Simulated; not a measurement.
# ZrSe2 monolayer (2H): modes against uniaxial strain along the armchair direction, normal to a, with the width clamped, part 2 of 3

Aim: how do the optical modes of ZrSe2 monolayer (2H) shift and split under this strain?

DFT LDA, scalar-relativistic, plane waves, PAW; PAW set soft_1.

So far: The structure; Bringing the structure to rest.

**2. Bringing the structure to rest (continued)**

ELF in the ac plane at fractional y = 0.333, with atoms of Se within 0.2 Å of it. It is the smooth field of the valence electrons, not physical close to the nuclei.

Values, 24 rows by 14 columns, each cell a mean:
```
0.00 0.00 0.00 0.00 0.00 0.00 0.00 0.00 0.00 0.00 0.00 0.00 0.00 0.00
0.00 0.00 0.00 0.00 0.00 0.00 0.00 0.00 0.00 0.00 0.00 0.00 0.00 0.00
0.00 0.00 0.00 0.00 0.00 0.00 0.00 0.00 0.00 0.00 0.00 0.00 0.00 0.00
0.00 0.00 0.00 0.00 0.00 0.00 0.00 0.00 0.00 0.00 0.00 0.00 0.00 0.00
0.00 0.00 0.00 0.00 0.00 0.00 0.00 0.00 0.00 0.00 0.00 0.00 0.00 0.00
0.00 0.00 0.00 0.00 0.00 0.00 0.00 0.00 0.00 0.00 0.00 0.00 0.00 0.00
0.00 0.00 0.00 0.00 0.00 0.00 0.00 0.00 0.00 0.00 0.00 0.00 0.00 0.00
0.00 0.00 0.00 0.00 0.00 0.00 0.00 0.00 0.00 0.00 0.00 0.00 0.00 0.00
0.00 0.00 0.00 0.00 0.00 0.00 0.00 0.00 0.00 0.00 0.00 0.00 0.00 0.00
0.00 0.00 0.00 0.00 0.00 0.00 0.00 0.00 0.00 0.00 0.00 0.00 0.00 0.00
0.00 0.00 0.00 0.00 0.00 0.00 0.00 0.00 0.00 0.00 0.00 0.00 0.00 0.00
0.00 0.00 0.00 0.00 0.00 0.00 0.00 0.00 0.00 0.00 0.00 0.00 0.00 0.00
0.01 0.00 0.00 0.00 0.00 0.02 0.04 0.08 0.11 0.12 0.11 0.09 0.06 0.03
0.20 0.06 0.02 0.03 0.13 0.34 0.54 0.65 0.71 0.73 0.72 0.68 0.59 0.44
0.59 0.30 0.12 0.20 0.48 0.72 0.78 0.73 0.54 0.42 0.47 0.67 0.78 0.76
0.31 0.20 0.17 0.19 0.27 0.42 0.54 0.57 0.54 0.51 0.52 0.57 0.56 0.48
0.27 0.19 0.18 0.19 0.24 0.36 0.48 0.53 0.52 0.49 0.50 0.53 0.51 0.42
0.60 0.31 0.13 0.21 0.49 0.72 0.78 0.72 0.51 0.38 0.43 0.65 0.77 0.77
0.24 0.07 0.02 0.04 0.16 0.39 0.59 0.69 0.75 0.77 0.76 0.72 0.64 0.49
0.01 0.00 0.00 0.00 0.01 0.02 0.06 0.10 0.14 0.15 0.15 0.12 0.08 0.04
0.00 0.00 0.00 0.00 0.00 0.00 0.00 0.00 0.00 0.00 0.00 0.00 0.00 0.00
0.00 0.00 0.00 0.00 0.00 0.00 0.00 0.00 0.00 0.00 0.00 0.00 0.00 0.00
0.00 0.00 0.00 0.00 0.00 0.00 0.00 0.00 0.00 0.00 0.00 0.00 0.00 0.00
0.00 0.00 0.00 0.00 0.00 0.00 0.00 0.00 0.00 0.00 0.00 0.00 0.00 0.00
```
Columns run along a (3.6 Å), rows up along c (30.5 Å). Atoms in or near the plane, at fractional coordinates: Se at (0.67, 0.38), Se at (0.67, 0.27).

**3. Tight relaxation**

Phonons need small forces and stress, so the relaxation is finished with tight tolerances on 9×9×1 k points.

input.yaml reads:

```yaml
crystal:
  lattice:
    - [3.6127536101, 0.0, 0.0]
    - [-1.8063768051, 3.128736404, 0.0]
    - [0.0, 0.0, 30.46]
  atoms:
    - { symbol: Zr, position: [0.3333333333, 0.6666666667, 0.3282994091] }
    - { symbol: Se, position: [0.6666666667, 0.3333333333, 0.3832209856] }
    - { symbol: Se, position: [0.6666666667, 0.3333333333, 0.2733778326] }
  periodic: [true, true, false]
kpoints:
  mp_grid: { grid: [9, 9, 1] }
hamiltonian:
  xc: lda
  pseudopotentials: { kind: paw, paw: { folder: soft_1 }, xc_functional: pbe }
scf:
  occupations: { method: fixed }
output:
  forces: true
  stress: true
  eigenvalues: true
relax:
  adjacent_minimum: "off"
  f_tol: 0.001
  max_steps: 60
  cell: { stress_2d_tol: 0.002 }
```

Command:

```sh
$ dft run input.yaml --threads 4 --pin off --max-ram 16384MiB --backend cpu --events-out ev --progress --plain --runs-dir out
```

Numbers of over 12 decimals in the logs are rounded to 6 here.

Output:

```text
[...]
Crystal: 3 atoms, lattice volume = 344.300 Å³
Basis set: ecut = 420 eV, 6629 PW (Γ)
Bands: 27, of which v1, the nominal top of the filled ones, is band 22 counted from 1 (21 counted from 0)
Symmetry: 12 space group operations
[...]
k-points: 12 of 81 (time reversal used)
[...]
--- Relaxed structure (4 steps of the walk, 3 accepted, 1 SCFs on fresh bases) ---
[...]
cell:  # Å, volume = 344.3622 Å³
    - [3.613079, 2.8870123178586552e-11, 0.0]
    - [-1.806540, 3.129018, 0.0]
    - [0.0, 0.0, 30.46]
  atoms:
    - { symbol: Zr, position: [0.333333, 0.666667, 0.3282994091] }
    - { symbol: Se, position: [0.666667, 0.333333, 0.383211] }
    - { symbol: Se, position: [0.666667, 0.333333, 0.273388] }
[key lines of the parts left out:]
SCF converged after 7 iterations
Free energy (F): -14847.461413 eV
Fermi energy:    -6.473606 eV
P = ½ c Tr σ = 0.0001 N/m
```

Run time: 18 s. Hardware: 4 threads of Arm Neoverse V1, shared host; peak memory 0.67 GiB.

Little changed from the start: no atom moved by 0.005 Å and no cell edge by 0.1 %.

This step gave:

```
gap on the k-mesh : 0.6966 eV
```

The largest force component left is 0.0068 meV/Å, within the tolerances set.

**4. Modes at rest**

The force constants come from the linear response of the density to a displacement.

The modes at rest are the reference of the series.

input.yaml, the sections that differ from step 3:

```yaml
crystal:
  lattice:
    - [3.6130792839, 0.0, 0.0]
    - [-1.806539642, 3.1290184457, 0.0]
    - [0.0, 0.0, 30.46]
  atoms:
    - { symbol: Zr, position: [0.3333333333, 0.6666666667, 0.3282994091] }
    - { symbol: Se, position: [0.6666666667, 0.3333333333, 0.3832112574] }
    - { symbol: Se, position: [0.6666666667, 0.3333333333, 0.2733875608] }
  periodic: [true, true, false]
output:
  eigenvalues: true
phonons:
  method: dfpt
# kpoints, hamiltonian, scf: as in step 3
# relax: removed
```

Output:

```text
Warning: crystal.symmetry: narrowed to the stabiliser of the run's FFT grids — unitary ops 12 → 6. A phonons.method: dfpt run fills in the rows of the dynamical matrix that it does not solve by its symmetry operations, which is exact only for operations that map its FFT grids onto themselves: filled in by any other, the frequencies could depend on the order in which like atoms are typed, or, by more than the grids' own error, on where the crystal sits among the grids' points. Excluded: 6 operations. The run can therefore solve more perturbations, solve them on more k-points, or both, and cost more. [rest of the remark cut]
[...]
Crystal: 3 atoms, lattice volume = 344.362 Å³
Basis set: ecut = 420 eV, 6629 PW (Γ), exchange–correlation on 50×50×432 points (8 copies of the dense FFT grid, shifted against one another)
Bands: 27, of which v1, the nominal top of the filled ones, is band 22 counted from 1 (21 counted from 0)
Symmetry: 12 space group operations
k-points: 25 of 81 (irreducible under 2 space group operations, time reversal used)
[...]
SCF iter   1: F=—  HF=-14848.035487 eV  |F-HF|=—  |Δ(HF+E_count)|=         —  Δρ=1.77e-2  dr2=1.66e0  ethr=3.10e-3  ⟨swp⟩=7.3  Hψ=3121  notcnv=0  defer=62
[...]
SCF iter  11: F=-14847.461401 eV  HF=-14847.461401 eV  |F-HF|=1.09e-11  |Δ(HF+E_count)|=   1.82e-9  Δρ=6.25e-8  dr2=1.78e-11  ethr=1.00e-12  ⟨swp⟩=22.0  Hψ=6934  notcnv=0
SCF 1 converged in 11 iterations: F = -14847.461401 eV  dr2 = 1.78e-11
[...]
DFPT response loops at Γ: preconditioner auto → none (the input reference at scf.mixing.eps_inf says where Resta's filter doesn't serve); β = 0.50; Broyden in place of MSR1
SCF converged after 11 iterations
Free energy (F): -14847.461401 eV
[...]
Internal energy: -14847.461401 eV  (E = F + TS)
E sigma→0 (E₀):  -14847.461401 eV
Fermi energy:    -6.473628 eV
[...]
--- Band table (eV; the first three rows and the last of 25) ---
  k-point 0: bands = [... 18 lower, -7.6781, -6.9916, -6.7006, -6.7006, -4.5586, -2.7222, -2.7222, -2.6093, ... 1 higher]
  k-point 1: bands = [... 18 lower, -7.5626, -7.4795, -6.9332, -6.5479, -4.7450, -2.8865, -2.8765, -2.7222, ... 1 higher]
  k-point 2: bands = [... 18 lower, -8.2497, -7.4097, -7.2761, -6.6862, -5.3163, -2.9272, -2.8977, -2.7161, ... 1 higher]
  k-point 24: bands = [... 18 lower, -9.0527, -8.1943, -7.8077, -6.7649, -5.5780, -2.9344, -2.5022, -2.2405, ... 1 higher]
--- Phonons (Γ-DFPT): 6 representative perturbations + reference, on 25 of 81 k-points (Σ response iterations 31) ---
  ASR residual: 1.200e-4 → 0.000e0 eV/Å²; symmetrization residual: 4.064e-5 eV/Å²
  The last average, over the group as it would stand without the narrowing to the FFT grids, took up to 3.644e-6 eV/Å² of the zone centre's force constants
  ASR residual per site (eV/Å²): 1.20e-4 9.84e-5 1.13e-4
  Γ frequencies (cm⁻¹): 0.00 0.00 0.00 64.17 64.17 191.96 191.96 217.26 259.51
  non-analytic LO–TO correction: not included (Born effective charges unavailable; polar crystals: no LO–TO splitting at Γ)
```

Elapsed: 65 s, on 4 threads; peak memory 1.2 GiB; 4.1 min of CPU time.

In the SCF lines HF is the Harris–Foulkes energy and dr2 the Hartree energy of the density residual, in eV; the loop may stop once dr2 is under the threshold and the program's other checks hold. Hψ counts applications of the Hamiltonian.

This step gave:

```yaml
sum_rule_residual_before_enforcement: 1.20e-4 eV/Å²
point_group: -6m2
highest_optical_mode_at_the_zone_centre_no_lo_to_term: 259.5 cm⁻¹
lowest_optical_zone_centre_mode: 64.17 cm⁻¹
```

Without the LO-TO term. Patterns of degenerate modes are one choice out of their space. The modes at Γ (shares of kinetic energy by element, %):

```csv
mode,frequency (cm⁻¹),symmetry,Zr %,Se %
1,0.0,acoustic,37,63
2,0.0,acoustic,37,63
3,0.0,acoustic,37,63
4,64.2,E'',0,100
5,64.2,E'',0,100
6,192.0,E',63,37
7,192.0,E',63,37
8,217.3,A1',0,100
9,259.5,A2'',63,37
```

Displacements in mode 4 (64.2 cm⁻¹), the largest set to 1:
```
Zr1  0.00  0.00  0.00
Se2  0.04  1.00  0.00
Se3 -0.04 -1.00  0.00
```

Displacements in mode 9 (259.5 cm⁻¹), the largest set to 1:
```
Zr1  0.00  0.00  1.00
Se2  0.00  0.00 -0.58
Se3  0.00  0.00 -0.58
```

Before it was imposed, the acoustic sum rule was missed by 1.2e-4 eV/Å². Small misses are needed for a sound result but don't prove that mesh and cutoff are converged. The lowest optical mode is real, 64.2 cm⁻¹.

**5. A member of the series: uniaxial strain of +5 % along the armchair direction, normal to a, with the width clamped**

The cell takes a uniaxial strain of +5 % along the armchair direction, normal to a, with the width clamped. The cell is held, and the atoms relax in it.

input.yaml, the sections that differ from step 4:

```yaml
crystal:
  lattice:
    - [3.6130792839, 0.0, 0.0]
    - [-1.806539642, 3.2854693678, 0.0]
    - [0.0, 0.0, 30.46]
  atoms:
    - { symbol: Zr, position: [0.3356332998, 0.6712665997, 0.3282994091] }
    - { symbol: Se, position: [0.6655166833, 0.3310333668, 0.3825485322] }
    - { symbol: Se, position: [0.6655166833, 0.3310333668, 0.274050286] }
  periodic: [true, true, false]
scf:
  occupations: { method: gaussian, width: 0.02 }
output:
  forces: true
  stress: true
  eigenvalues: true
relax:
  adjacent_minimum: "off"
  f_tol: 0.001
  max_steps: 60
# kpoints, hamiltonian: as in step 4
# phonons: removed
```

Output:

```text
[...]
F+E_penalty+E_count = -14847.39618226 eV   max|allowed force component| = 8.543e-4 eV/Å
  cell:  # Å, volume = 361.5803 Å³
    - [3.6130792839, 2.7492831919345286e-11, 0.0]
    - [-1.806539641975, 3.285469, 0.0]
    - [0.0, 0.0, 30.46]
  atoms:
    - { symbol: Zr, position: [0.335981, 0.671963, 0.3282994091] }
    - { symbol: Se, position: [0.665343, 0.330685, 0.382388] }
    - { symbol: Se, position: [0.665343, 0.330685, 0.274210] }
[key lines of the parts left out:]
SCF converged after 2 iterations
Free energy (F): -14847.396182 eV
Fermi energy:    -6.190978 eV
P = ½ c Tr σ = -2.4032 N/m
```

The job ended after 29 s (4 threads; peak memory 0.73 GiB).

Step by step:

```
step  energy less that of the first step (eV)  largest force component (eV/Å)
   1                                   0.0000                          0.0632
   2                                   0.0023                          0.1888
   3                                  -0.0003                          0.0098
   4                                  -0.0004                          0.0008
   5                                  -0.0004                          0.0009
```

Relaxation step 2 was tried and not accepted.

Forces are held to the 4 operations that the run works with; a distortion that breaks them can't arise in this run.

The relaxed structure:

```xyz
3
Lattice="3.6131 0.0000 0.0000 -1.8065 3.2855 0.0000 0.0000 0.0000 30.4600" Properties=species:S:1:pos:R:3
Zr    0.0000    2.2077   10.0000
Se    1.8065    1.0865   11.6475
Se    1.8065    1.0865    8.3525
```

Numbers from this step:

```yaml
gap_on_the_k_mesh: 0.5575 eV
area_per_atom: 3.957 Å²
```

The largest force component left is 0.86 meV/Å.

**6. Modes of this member: uniaxial strain of +5 % along the armchair direction, normal to a, with the width clamped**

The zone-centre modes follow for uniaxial strain of +5 % along the armchair direction, normal to a, with the width clamped.

input.yaml, the sections that differ from step 5:

```yaml
crystal:
  lattice:
    - [3.6130792839, 0.0, 0.0]
    - [-1.806539642, 3.2854693678, 0.0]
    - [0.0, 0.0, 30.46]
  atoms:
    - { symbol: Zr, position: [0.3359813898, 0.6719627797, 0.3282994091] }
    - { symbol: Se, position: [0.6653426384, 0.3306852768, 0.3823883541] }
    - { symbol: Se, position: [0.6653426384, 0.3306852768, 0.2742104641] }
  periodic: [true, true, false]
scf:
  occupations: { method: fixed }
output:
  eigenvalues: true
phonons:
  method: dfpt
# kpoints, hamiltonian: as in step 5
# relax: removed
```

Output:

```text
[...]
Crystal: 3 atoms, lattice volume = 361.580 Å³
Basis set: ecut = 420 eV, 7049 PW (Γ), exchange–correlation on 54×54×432 points (8 copies of the dense FFT grid, shifted against one another)
Bands: 27, of which v1, the nominal top of the filled ones, is band 22 counted from 1 (21 counted from 0)
Symmetry: 4 space group operations
k-points: 25 of 81 (irreducible under 2 space group operations, time reversal used)
[...]
SCF iter   1: F=—  HF=-14847.994260 eV  |F-HF|=—  |Δ(HF+E_count)|=         —  Δρ=1.80e-2  dr2=1.86e0  ethr=3.10e-3  ⟨swp⟩=7.4  Hψ=3162  notcnv=0  defer=67
[...]
SCF iter  10: F=-14847.396168 eV  HF=-14847.396168 eV  |F-HF|=1.08e-9  |Δ(HF+E_count)|=   8.20e-9  Δρ=1.07e-7  dr2=5.40e-11  ethr=1.00e-12  ⟨swp⟩=24.9  Hψ=6527  notcnv=0
SCF 1 converged in 10 iterations: F = -14847.396168 eV  dr2 = 5.40e-11
[...]
SCF converged after 10 iterations
Free energy (F): -14847.396168 eV
[...]
Internal energy: -14847.396168 eV  (E = F + TS)
E sigma→0 (E₀):  -14847.396168 eV
Fermi energy:    -6.469727 eV
[...]
--- Band table (eV; the first three rows and the last of 25) ---
  k-point 0: bands = [... 18 lower, -7.7189, -7.1078, -6.8412, -6.7743, -4.5258, -3.0358, -3.0266, -2.9260, ... 1 higher]
  k-point 1: bands = [... 18 lower, -7.6144, -7.6140, -6.9623, -6.6108, -4.8019, -3.1337, -3.1308, -2.7012, ... 1 higher]
  k-point 2: bands = [... 18 lower, -8.3170, -7.3566, -7.3442, -6.6627, -5.4314, -3.0578, -2.9338, -2.9288, ... 1 higher]
  k-point 24: bands = [... 18 lower, -9.0920, -8.2499, -7.8702, -6.6718, -5.7368, -3.0980, -2.6785, -2.6417, ... 1 higher]
[...]
ASR residual: 1.937e-4 → 0.000e0 eV/Å²; symmetrization residual: 1.372e-5 eV/Å²
[...]
ASR residual per site (eV/Å²): 1.94e-4 3.65e-5 4.56e-5
  Γ frequencies (cm⁻¹): 0.00 0.00 0.00 28.28 51.02 184.36 193.10 215.08 242.80
[...]
```

The job ended after 81 s (4 threads; peak memory 1.3 GiB).

This step gave:

```
sum-rule residual before enforcement                    : 1.94e-4 eV/Å²
point group                                             : mm2
highest optical mode at the zone centre (no LO-TO term) : 242.8 cm⁻¹
lowest optical zone-centre mode                         : 28.28 cm⁻¹
```

Without the LO-TO term. Patterns of degenerate modes are one choice out of their space. Modes at Γ, with each element's share of the kinetic energy:

```csv
mode,frequency (cm⁻¹),symmetry,Zr %,Se %
1,0.0,acoustic,37,63
2,0.0,acoustic,37,63
3,0.0,acoustic,37,63
4,28.3,A2,0,100
5,51.0,B1,0,100
6,184.4,B2,63,37
7,193.1,A1,60,40
8,215.1,A1,3,97
9,242.8,B1,63,37
```

Displacements in mode 4 (28.3 cm⁻¹), the largest set to 1:
```
Zr1  0.00  0.00  0.00
Se2  1.00  0.00  0.00
Se3 -1.00  0.00  0.00
```

Displacements in mode 8 (215.1 cm⁻¹), the largest set to 1:
```
Zr1  0.00  0.25  0.00
Se2  0.00 -0.14  1.00
Se3  0.00 -0.14 -1.00
```

The lowest optical mode is real, 28.3 cm⁻¹, and the highest lies at 242.8 cm⁻¹.

Between step 4 and this run (strain 5 %) the value for the highest optical mode at the zone centre (no LO-TO term) moves from 260 cm⁻¹ to 243 cm⁻¹ (-6 %).

**7. A member of the series: uniaxial strain of -3 % along the armchair direction, normal to a, with the width clamped**

The cell takes a uniaxial strain of -3 % along the armchair direction, normal to a, with the width clamped. The cell is held, and the atoms relax in it.

input.yaml, the sections that differ from step 6:

```yaml
crystal:
  lattice:
    - [3.6130792839, 0.0, 0.0]
    - [-1.806539642, 3.0351478923, 0.0]
    - [0.0, 0.0, 30.46]
  atoms:
    - { symbol: Zr, position: [0.3314582705, 0.6629165409, 0.3282994091] }
    - { symbol: Se, position: [0.6676041981, 0.3352083962, 0.3835510295] }
    - { symbol: Se, position: [0.6676041981, 0.3352083962, 0.2730477887] }
  periodic: [true, true, false]
scf:
  occupations: { method: gaussian, width: 0.02 }
output:
  forces: true
  stress: true
  eigenvalues: true
relax:
  adjacent_minimum: "off"
  f_tol: 0.001
  max_steps: 60
# kpoints, hamiltonian: as in step 6
# phonons: removed
```

Output:

```text
[...]
Crystal: 3 atoms, lattice volume = 334.031 Å³
Basis set: ecut = 420 eV, 6449 PW (Γ)
Bands: 27, of which v1, the nominal top of the filled ones, is band 22 counted from 1 (21 counted from 0)
Symmetry: 4 space group operations
[...]
k-points: 25 of 81 (time reversal used)
[...]
F+E_penalty+E_count = -14847.43644511 eV   max|allowed force component| = 2.183e-5 eV/Å
  cell:  # Å, volume = 334.0314 Å³
    - [3.6130792839, 2.976028197315762e-11, 0.0]
    - [-1.806539641975, 3.035148, 0.0]
    - [0.0, 0.0, 30.46]
  atoms:
    - { symbol: Zr, position: [0.330227, 0.660453, 0.328299] }
    - { symbol: Se, position: [0.668220, 0.336440, 0.383725] }
    - { symbol: Se, position: [0.668220, 0.336440, 0.272874] }
[key lines of the parts left out:]
SCF converged after 4 iterations
Free energy (F): -14847.436445 eV
Fermi energy:    -6.098619 eV
P = ½ c Tr σ = 1.7027 N/m
```

The job ended after 29 s (4 threads; peak memory 0.7 GiB; 1.9 min of CPU time).

(Continued in part 3 of 3.)

[Logs are printed without paths, hosts, clocks, repeated set-up lines and the standing remarks that a program may print on its own settings, such as how far it seeks lower states.]

[Hosts, paths, dates, database ids (printed as entryN), source tags and the programs' standing remarks are cut or masked in the printed files.]
